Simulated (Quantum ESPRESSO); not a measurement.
**BaFeO3: which magnetic order is lowest**

Wanted: the moments of BaFeO3 and the energy of each order that was tried.

Method: LDA; plane waves with GBRV 1.5 LDA potentials, no spin-orbit coupling, in Quantum ESPRESSO 7.5.

## Step 1: Starting point

It takes space group Pm-3m (No. 221, cubic). Conventional cell: a = 3.952 Å, b = 3.952 Å, c = 3.952 Å, α = 90.00°, β = 90.00°, γ = 90.00°. Nearest to Ba lie 12 O at 2.79 Å. Nearest to Fe lie 6 O at 1.98 Å. Nearest to O lie 2 Fe at 1.98 Å and 4 Ba at 2.79 Å. Farther neighbours and most contacts between anions are not listed.

The cell comes from Materials Project 2023-11-01, a database of computed structures, and need not be the stable phase.

## Step 2: Run 1 (ferro +)

The signs are those of the starting moments on the seeded atoms, the atoms that are given a moment.

pw.in

```
&CONTROL
  calculation = 'scf'
  prefix = 'pwscf'
  outdir = './tmp'
  pseudo_dir = './pseudo'
  disk_io = 'nowf'
/
&SYSTEM
  ibrav = 0
  celldm(1) = 8
  nat = 5
  ntyp = 3
  ecutwfc = 40
  ecutrho = 280
  nbnd = 33
  occupations = 'smearing'
  smearing = 'fd'
  degauss = 0.00367493
  nspin = 2
  starting_magnetization(1) = 0
  starting_magnetization(2) = 0.25
  starting_magnetization(3) = 0
/
&ELECTRONS
  conv_thr = 1d-08
  electron_maxstep = 150
  mixing_beta = 0.3
/
ATOMIC_SPECIES
Ba    137.3270 ba_lda_v1.uspp.F.UPF
Fe     55.8450 fe_lda_v1.5.uspp.F.UPF
O      15.9990 o_lda_v1.2.uspp.F.UPF
CELL_PARAMETERS alat
   0.9334223469669    0.0000000000000    0.0000000000000
   0.0000000000000    0.9334223469669    0.0000000000000
   0.0000000000000    0.0000000000000    0.9334223469669
ATOMIC_POSITIONS crystal
Ba      0.0000000000    0.0000000000    0.0000000000
Fe      0.5000000000    0.5000000000    0.5000000000
O       0.0000000000    0.5000000000    0.5000000000
O       0.5000000000    0.0000000000    0.5000000000
O       0.5000000000    0.5000000000    0.0000000000
K_POINTS automatic
6 6 6 0 0 0
```

The run is started by

```sh
$ OMP_NUM_THREADS=1 mpirun -n 4 pw.x -nk 4 -in pw.in > pw.out
```

What it wrote:

```text
Program PWSCF v.7.5 starts

     Message from routine setup:
     using ibrav=0 with symmetry is DISCOURAGED, use correct ibrav instead

     K-points division:     npool     =       4
     Subspace diagonalization in iterative solution of the eigenvalue problem:

     G-vector sticks info
     --------------------
     sticks:   dense  smooth     PW     G-vecs:    dense   smooth      PW
     Sum        1237     709    221                32987    14147    2517

     Using Slab Decomposition

     bravais-lattice index     =            0
     lattice parameter (alat)  =       8.0000  a.u.
     unit-cell volume          =     416.3941 (a.u.)^3
     number of atoms/cell      =            5
     number of atomic types    =            3
     number of electrons       =        44.00
     number of Kohn-Sham states=           33
     kinetic-energy cutoff     =      40.0000  Ry
     charge density cutoff     =     280.0000  Ry
     scf convergence threshold =      1.0E-08
     mixing beta               =       0.3000
     number of iterations used =            8  plain     mixing
     Exchange-correlation= SLA  PZ   NOGX NOGC
                           (   1   1   0   0   0   0   0)

     celldm(1)=   8.000000  celldm(2)=   0.000000  celldm(3)=   0.000000
     celldm(4)=   0.000000  celldm(5)=   0.000000  celldm(6)=   0.000000

     crystal axes: (cart. coord. in units of alat)
               a(1) = (   0.933422   0.000000   0.000000 )
               a(2) = (   0.000000   0.933422   0.000000 )
               a(3) = (   0.000000   0.000000   0.933422 )

     reciprocal axes: (cart. coord. in units 2 pi/alat)
               b(1) = (  1.071326  0.000000  0.000000 )
               b(2) = (  0.000000  1.071326  0.000000 )
               b(3) = (  0.000000  0.000000  1.071326 )

     PseudoPot. # 1 for Ba read from file:
     ba_lda_v1.uspp.F.UPF
     Pseudo is Ultrasoft + core correction, Zval = 10.0
     Generated by new atomic code, or converted to UPF format
     Using radial grid of  907 points,  7 beta functions with:
                l(1) =   0
                l(2) =   0
                l(3) =   1
                l(4) =   1
                l(5) =   2
                l(6) =   2
                l(7) =   3
     Q(r) pseudized with  6 coefficients,  rinner =    1.700   1.700   1.700
                                                       1.700   1.700   1.700
                                                       1.700

     PseudoPot. # 2 for Fe read from file:
     fe_lda_v1.5.uspp.F.UPF
     Pseudo is Ultrasoft + core correction, Zval = 16.0
     Generated by new atomic code, or converted to UPF format
     Using radial grid of  861 points,  6 beta functions with:
                l(1) =   0
                l(2) =   0
                l(3) =   1
                l(4) =   1
                l(5) =   2
                l(6) =   2
     Q(r) pseudized with  8 coefficients,  rinner =    1.000   1.000   1.000
                                                       1.000   1.000

     PseudoPot. # 3 for O  read from file:
     o_lda_v1.2.uspp.F.UPF
     Pseudo is Ultrasoft + core correction, Zval =  6.0
     Generated by new atomic code, or converted to UPF format
     Using radial grid of  737 points,  5 beta functions with:
                l(1) =   0
                l(2) =   0
                l(3) =   1
                l(4) =   1
                l(5) =   2
     Q(r) pseudized with  8 coefficients,  rinner =    0.900   0.900   0.900
                                                       0.900   0.900

     atomic species   valence    mass     pseudopotential
     Ba               10.00   137.32700     Ba( 1.00)
     Fe               16.00    55.84500     Fe( 1.00)
     O                 6.00    15.99900     O ( 1.00)

     Starting magnetic structure
     atomic species   magnetization
     Ba              0.000
     Fe              0.250
     O               0.000

     48 Sym. Ops., with inversion, found

   Cartesian axes

     site n.     atom                  positions (alat units)
         1        Ba     tau(   1) = (   0.0000000   0.0000000   0.0000000  )
         2        Fe     tau(   2) = (   0.4667112   0.4667112   0.4667112  )
         3        O      tau(   3) = (   0.0000000   0.4667112   0.4667112  )
         4        O      tau(   4) = (   0.4667112   0.0000000   0.4667112  )
         5        O      tau(   5) = (   0.4667112   0.4667112   0.0000000  )

     number of k points=    20  Fermi-Dirac smearing, width (Ry)=  0.0037
                       cart. coord. in units 2pi/alat
        k(    1) = (   0.0000000   0.0000000   0.0000000), wk =   0.0046296
        k(    2) = (   0.0000000   0.0000000   0.1785544), wk =   0.0277778
        k(    3) = (   0.0000000   0.0000000   0.3571088), wk =   0.0277778
        k(    4) = (   0.0000000   0.0000000  -0.5356632), wk =   0.0138889
        k(    5) = (   0.0000000   0.1785544   0.1785544), wk =   0.0555556
        [... 15 further k-points ...]

     Dense  grid:    32987 G-vectors     FFT dimensions: (  40,  40,  40)

     Smooth grid:    14147 G-vectors     FFT dimensions: (  32,  32,  32)

     Check: negative core charge=   -0.000020
     Generating pointlists ...
     new r_m :   0.2723 (alat units)  2.1781 (a.u.) for type    1
     new r_m :   0.1925 (alat units)  1.5401 (a.u.) for type    2
     new r_m :   0.1925 (alat units)  1.5401 (a.u.) for type    3

     Initial potential from superposition of free atoms

     starting charge      42.9873, renormalised to      44.0000

     negative rho (up, down):  5.005E-02 5.007E-02
     Starting wfcs are   38 randomized atomic wfcs

     Self-consistent Calculation

     iteration #  1     ecut=    40.00 Ry     beta= 0.30
     Davidson diagonalization with overlap
     ethr =  1.00E-02,  avg # of iterations =  5.5

     negative rho (up, down):  4.827E-02 4.830E-02

     total energy              =    -417.46107264 Ry
     estimated scf accuracy    <       1.14064052 Ry

     total magnetization       =     4.00 Bohr mag/cell
     absolute magnetization    =     4.06 Bohr mag/cell

     iteration #  2     ecut=    40.00 Ry     beta= 0.30
     Davidson diagonalization with overlap
     ethr =  2.59E-03,  avg # of iterations =  2.1

     negative rho (up, down):  4.788E-02 4.788E-02

     total energy              =    -417.19562911 Ry
     estimated scf accuracy    <       6.52397947 Ry

     total magnetization       =     1.86 Bohr mag/cell
     absolute magnetization    =     1.88 Bohr mag/cell

     iteration #  3     ecut=    40.00 Ry     beta= 0.30
     Davidson diagonalization with overlap
     ethr =  2.59E-03,  avg # of iterations =  2.1

     negative rho (up, down):  4.649E-02 4.651E-02

     total energy              =    -417.80148405 Ry
     estimated scf accuracy    <       0.22774599 Ry

     total magnetization       =     3.85 Bohr mag/cell
     absolute magnetization    =     3.91 Bohr mag/cell

     [... further iterations left out ...]

     iteration # 11     ecut=    40.00 Ry     beta= 0.30
     Davidson diagonalization with overlap
     ethr =  9.44E-09,  avg # of iterations =  1.0

     negative rho (up, down):  4.449E-02 4.435E-02

     total energy              =    -417.81404435 Ry
     estimated scf accuracy    <       0.00000419 Ry

     total magnetization       =     3.78 Bohr mag/cell
     absolute magnetization    =     3.81 Bohr mag/cell

     iteration # 12     ecut=    40.00 Ry     beta= 0.30
     Davidson diagonalization with overlap
     ethr =  9.44E-09,  avg # of iterations =  1.0

     negative rho (up, down):  4.449E-02 4.435E-02

     total energy              =    -417.81404436 Ry
     estimated scf accuracy    <       0.00000093 Ry

     total magnetization       =     3.78 Bohr mag/cell
     absolute magnetization    =     3.81 Bohr mag/cell

     iteration # 13     ecut=    40.00 Ry     beta= 0.30
     Davidson diagonalization with overlap
     ethr =  2.12E-09,  avg # of iterations =  1.1

     negative rho (up, down):  4.449E-02 4.435E-02

     total energy              =    -417.81404443 Ry
     estimated scf accuracy    <       0.00000001 Ry

     total magnetization       =     3.78 Bohr mag/cell
     absolute magnetization    =     3.81 Bohr mag/cell

     iteration # 14     ecut=    40.00 Ry     beta= 0.30
     Davidson diagonalization with overlap
     ethr =  2.46E-11,  avg # of iterations =  1.7

     negative rho (up, down):  4.449E-02 4.435E-02

     Magnetic moment per site  (integrated on atomic sphere of radius R)
     atom   1 (R=0.272)  charge=  6.7760  magn=  0.0172
     atom   2 (R=0.193)  charge= 12.9997  magn=  2.8536
     atom   3 (R=0.193)  charge=  5.3391  magn=  0.1985
     atom   4 (R=0.193)  charge=  5.3391  magn=  0.1985
     atom   5 (R=0.193)  charge=  5.3391  magn=  0.1985

     End of self-consistent calculation

     [... lines left out ...]
     the Fermi energy is    10.6219 ev

!    total energy              =    -417.81404443 Ry
     estimated scf accuracy    <          2.2E-09 Ry
     smearing contrib. (-TS)   =      -0.00112157 Ry
     internal energy E=F+TS    =    -417.81292286 Ry

     The total energy is F=E-TS. E is the sum of the following terms:
     one-electron contribution =    -204.09044941 Ry
     hartree contribution      =     127.36141975 Ry
     xc contribution           =     -78.08465215 Ry
     ewald contribution        =    -262.99924106 Ry

     total magnetization       =     3.78 Bohr mag/cell
     absolute magnetization    =     3.81 Bohr mag/cell

     convergence has been achieved in  14 iterations

=------------------------------------------------------------------------------=
   JOB DONE.
=------------------------------------------------------------------------------=
```

It took 15 s on 4 MPI ranks of Arm Neoverse V1, shared host; peak memory 0.57 GiB.

Spin moment in the atom's sphere by atom:

```csv
atom,spin moment in the atom's sphere (μB)
Ba1,0.02
Fe2,2.85
O3,0.20
O4,0.20
O5,0.20
```

Read from the output:

| Quantity | Value |
| --- | --- |
| smearing term TS | 0.01526 eV |
| magnetization | 3.783 μB |
| absolute magnetization | 3.812 μB |
| final state | ferromagnetic |

## Step 3: Run 2 (antiferro q=(1/2,1/2,1/2) +−)

This order needs a doubled cell of 10 atoms. The wavevector q is in fractions of the reciprocal vectors of the crystal's primitive cell, as the cells of these inputs are built from it; moments change sign between cells as cos(2π q·R).

pw.in

```
&CONTROL
  calculation = 'scf'
  prefix = 'pwscf'
  outdir = './tmp'
  pseudo_dir = './pseudo'
  disk_io = 'nowf'
/
&SYSTEM
  ibrav = 0
  celldm(1) = 8
  nat = 10
  ntyp = 4
  ecutwfc = 40
  ecutrho = 280
  nbnd = 58
  occupations = 'smearing'
  smearing = 'fd'
  degauss = 0.00367493
  nspin = 2
  starting_magnetization(1) = 0
  starting_magnetization(2) = 0.25
  starting_magnetization(3) = -0.25
  starting_magnetization(4) = 0
/
&ELECTRONS
  conv_thr = 2d-08
  electron_maxstep = 150
  mixing_beta = 0.3
/
ATOMIC_SPECIES
Ba    137.3270 ba_lda_v1.uspp.F.UPF
Fe1    55.8450 fe_lda_v1.5.uspp.F.UPF
Fe2    55.8450 fe_lda_v1.5.uspp.F.UPF
O      15.9990 o_lda_v1.2.uspp.F.UPF
CELL_PARAMETERS alat
   1.8668446939339    0.0000000000000    0.0000000000000
   0.9334223469669    0.9334223469669    0.0000000000000
   0.9334223469669    0.0000000000000    0.9334223469669
ATOMIC_POSITIONS crystal
Ba      0.0000000000    0.0000000000    0.0000000000
Ba      0.5000000000    0.0000000000    0.0000000000
Fe1     0.7500000000    0.5000000000    0.5000000000
Fe2     0.2500000000    0.5000000000    0.5000000000
O       0.5000000000    0.5000000000    0.5000000000
O       0.0000000000    0.5000000000    0.5000000000
O       0.0000000000    0.0000000000    0.5000000000
O       0.5000000000    0.0000000000    0.5000000000
O       0.0000000000    0.5000000000    0.0000000000
O       0.5000000000    0.5000000000    0.0000000000
K_POINTS automatic
3 6 6 0 0 0
```

What it wrote:

```text
[banner, memory and clock lines left out]
Program PWSCF v.7.5 starts

     Message from routine setup:
     using ibrav=0 with symmetry is DISCOURAGED, use correct ibrav instead

     bravais-lattice index     =            0
     lattice parameter (alat)  =       8.0000  a.u.
     unit-cell volume          =     832.7882 (a.u.)^3
     number of atoms/cell      =           10
     number of atomic types    =            4
     number of electrons       =        88.00
     number of Kohn-Sham states=           58
     kinetic-energy cutoff     =      40.0000  Ry
     charge density cutoff     =     280.0000  Ry
     scf convergence threshold =      2.0E-08
     mixing beta               =       0.3000
     number of iterations used =            8  plain     mixing
     Exchange-correlation= SLA  PZ   NOGX NOGC
                           (   1   1   0   0   0   0   0)

     celldm(1)=   8.000000  celldm(2)=   0.000000  celldm(3)=   0.000000
     celldm(4)=   0.000000  celldm(5)=   0.000000  celldm(6)=   0.000000

     crystal axes: (cart. coord. in units of alat)
               a(1) = (   1.866845   0.000000   0.000000 )
               a(2) = (   0.933422   0.933422   0.000000 )
               a(3) = (   0.933422   0.000000   0.933422 )

     reciprocal axes: (cart. coord. in units 2 pi/alat)
               b(1) = (  0.535663 -0.535663 -0.535663 )
               b(2) = (  0.000000  1.071326  0.000000 )
               b(3) = (  0.000000  0.000000  1.071326 )

     PseudoPot. # 1 for Ba read from file:
     ba_lda_v1.uspp.F.UPF
     Pseudo is Ultrasoft + core correction, Zval = 10.0

     PseudoPot. # 2 for Fe read from file:
     fe_lda_v1.5.uspp.F.UPF
     Pseudo is Ultrasoft + core correction, Zval = 16.0

     PseudoPot. # 3 for Fe read from file:
     fe_lda_v1.5.uspp.F.UPF
     Pseudo is Ultrasoft + core correction, Zval = 16.0

     PseudoPot. # 4 for O  read from file:
     o_lda_v1.2.uspp.F.UPF
     Pseudo is Ultrasoft + core correction, Zval =  6.0

     atomic species   valence    mass     pseudopotential
     Ba               10.00   137.32700     Ba( 1.00)
     Fe1              16.00    55.84500     Fe( 1.00)
     Fe2              16.00    55.84500     Fe( 1.00)
     O                 6.00    15.99900     O ( 1.00)

     Starting magnetic structure
     atomic species   magnetization
     Ba              0.000
     Fe1             0.250
     Fe2            -0.250
     O               0.000

     48 Sym. Ops., with inversion, found (24 have fractional translation)

   Cartesian axes

     site n.     atom                  positions (alat units)
         1        Ba     tau(   1) = (   0.0000000   0.0000000   0.0000000  )
         2        Ba     tau(   2) = (   0.9334223   0.0000000   0.0000000  )
         3        Fe1    tau(   3) = (   2.3335559   0.4667112   0.4667112  )
         4        Fe2    tau(   4) = (   1.4001335   0.4667112   0.4667112  )
         5        O      tau(   5) = (   1.8668447   0.4667112   0.4667112  )
         6        O      tau(   6) = (   0.9334223   0.4667112   0.4667112  )
         7        O      tau(   7) = (   0.4667112   0.0000000   0.4667112  )
         8        O      tau(   8) = (   1.4001335   0.0000000   0.4667112  )
         9        O      tau(   9) = (   0.4667112   0.4667112   0.0000000  )
        10        O      tau(  10) = (   1.4001335   0.4667112   0.0000000  )

     number of k points=    10  Fermi-Dirac smearing, width (Ry)=  0.0037
                       cart. coord. in units 2pi/alat
        k(    1) = (   0.0000000   0.0000000   0.0000000), wk =   0.0092593
        k(    2) = (   0.0000000   0.0000000   0.1785544), wk =   0.0555556
        k(    3) = (   0.0000000   0.0000000   0.3571088), wk =   0.0555556
        k(    4) = (   0.0000000   0.0000000  -0.5356632), wk =   0.0277778
        k(    5) = (   0.0000000   0.1785544   0.1785544), wk =   0.1111111
        [... 5 further k-points ...]

     Dense  grid:    65955 G-vectors     FFT dimensions: (  80,  60,  60)

     Smooth grid:    28475 G-vectors     FFT dimensions: (  64,  45,  45)

     Check: negative core charge=   -0.000020
     Generating pointlists ...
     new r_m :   0.2723 (alat units)  2.1781 (a.u.) for type    1
     new r_m :   0.1925 (alat units)  1.5401 (a.u.) for type    2
     new r_m :   0.1925 (alat units)  1.5401 (a.u.) for type    3
     new r_m :   0.1925 (alat units)  1.5401 (a.u.) for type    4

     Initial potential from superposition of free atoms

     starting charge      85.9746, renormalised to      88.0000

     negative rho (up, down):  9.997E-02 9.997E-02
     Starting wfcs are   76 randomized atomic wfcs

     Self-consistent Calculation

     iteration #  1     ecut=    40.00 Ry     beta= 0.30
     Davidson diagonalization with overlap
     ethr =  1.00E-02,  avg # of iterations =  2.0

     negative rho (up, down):  9.659E-02 9.659E-02

     total energy              =    -834.91192661 Ry
     estimated scf accuracy    <       2.20179342 Ry

     total magnetization       =    -0.00 Bohr mag/cell
     absolute magnetization    =     7.06 Bohr mag/cell

     iteration #  2     ecut=    40.00 Ry     beta= 0.30
     Davidson diagonalization with overlap
     ethr =  2.50E-03,  avg # of iterations =  2.0

     negative rho (up, down):  9.580E-02 9.580E-02

     total energy              =    -834.43920713 Ry
     estimated scf accuracy    <      12.39885298 Ry

     total magnetization       =    -0.00 Bohr mag/cell
     absolute magnetization    =     2.78 Bohr mag/cell

     [... further iterations left out ...]

     iteration # 12     ecut=    40.00 Ry     beta= 0.30
     Davidson diagonalization with overlap
     ethr =  2.29E-09,  avg # of iterations =  2.0

     negative rho (up, down):  8.918E-02 8.918E-02

     total energy              =    -835.60403777 Ry
     estimated scf accuracy    <       0.00000095 Ry

     total magnetization       =    -0.00 Bohr mag/cell
     absolute magnetization    =     6.04 Bohr mag/cell

     iteration # 13     ecut=    40.00 Ry     beta= 0.30
     Davidson diagonalization with overlap
     ethr =  1.08E-09,  avg # of iterations =  1.1

     negative rho (up, down):  8.918E-02 8.918E-02

     Magnetic moment per site  (integrated on atomic sphere of radius R)
     atom   1 (R=0.272)  charge=  6.7743  magn=  0.0000
     atom   2 (R=0.272)  charge=  6.7743  magn=  0.0000
     atom   3 (R=0.193)  charge= 13.0074  magn=  2.7040
     atom   4 (R=0.193)  charge= 13.0074  magn= -2.7040
     atom   5 (R=0.193)  charge=  5.3367  magn=  0.0000
     atom   6 (R=0.193)  charge=  5.3367  magn=  0.0000
     atom   7 (R=0.193)  charge=  5.3367  magn=  0.0000
     atom   8 (R=0.193)  charge=  5.3367  magn=  0.0000
     atom   9 (R=0.193)  charge=  5.3367  magn=  0.0000
     atom  10 (R=0.193)  charge=  5.3367  magn=  0.0000

     End of self-consistent calculation

     [... lines left out ...]
     the Fermi energy is    10.8691 ev

!    total energy              =    -835.60403788 Ry
     estimated scf accuracy    <          2.7E-09 Ry
     smearing contrib. (-TS)   =      -0.00153991 Ry
     internal energy E=F+TS    =    -835.60249796 Ry

     The total energy is F=E-TS. E is the sum of the following terms:
     one-electron contribution =    -408.37321508 Ry
     hartree contribution      =     254.89373901 Ry
     xc contribution           =    -156.12453978 Ry
     ewald contribution        =    -525.99848212 Ry

     total magnetization       =    -0.00 Bohr mag/cell
     absolute magnetization    =     6.04 Bohr mag/cell

     convergence has been achieved in  13 iterations
```

It took 48 s on 4 MPI ranks; peak memory 0.96 GiB.

Spin moment in the atom's sphere by atom:

| atom | spin moment in the atom's sphere (μB) |
| --- | --- |
| Ba1 | 0.00 |
| Ba2 | 0.00 |
| Fe3 | 2.70 |
| Fe4 | -2.70 |
| O5 | 0.00 |
| O6 | 0.00 |
| O7 | 0.00 |
| O8 | 0.00 |
| O9 | 0.00 |
| O10 | 0.00 |

Numbers from this step:

- smearing term TS: 0.02095 eV
- magnetization: 0 μB
- absolute magnetization: 6.044 μB
- final state: antiferromagnetic

(Continued in part 2 of 2.)

[Logs and program files are shortened in this print: banners, set-up blocks, solver, clock and traceback lines can be left out without a mark of their own.]

[Logs are printed without paths, hosts, clocks, repeated set-up lines and the standing remarks that a program may print on its own settings, such as how far it seeks lower states.]

[Hosts, paths, dates, database ids (printed as entryN), source tags and the programs' standing remarks are cut or masked in the printed files.]

[Where a cell is said to come from a database of computed structures, the database is the Materials Project.]
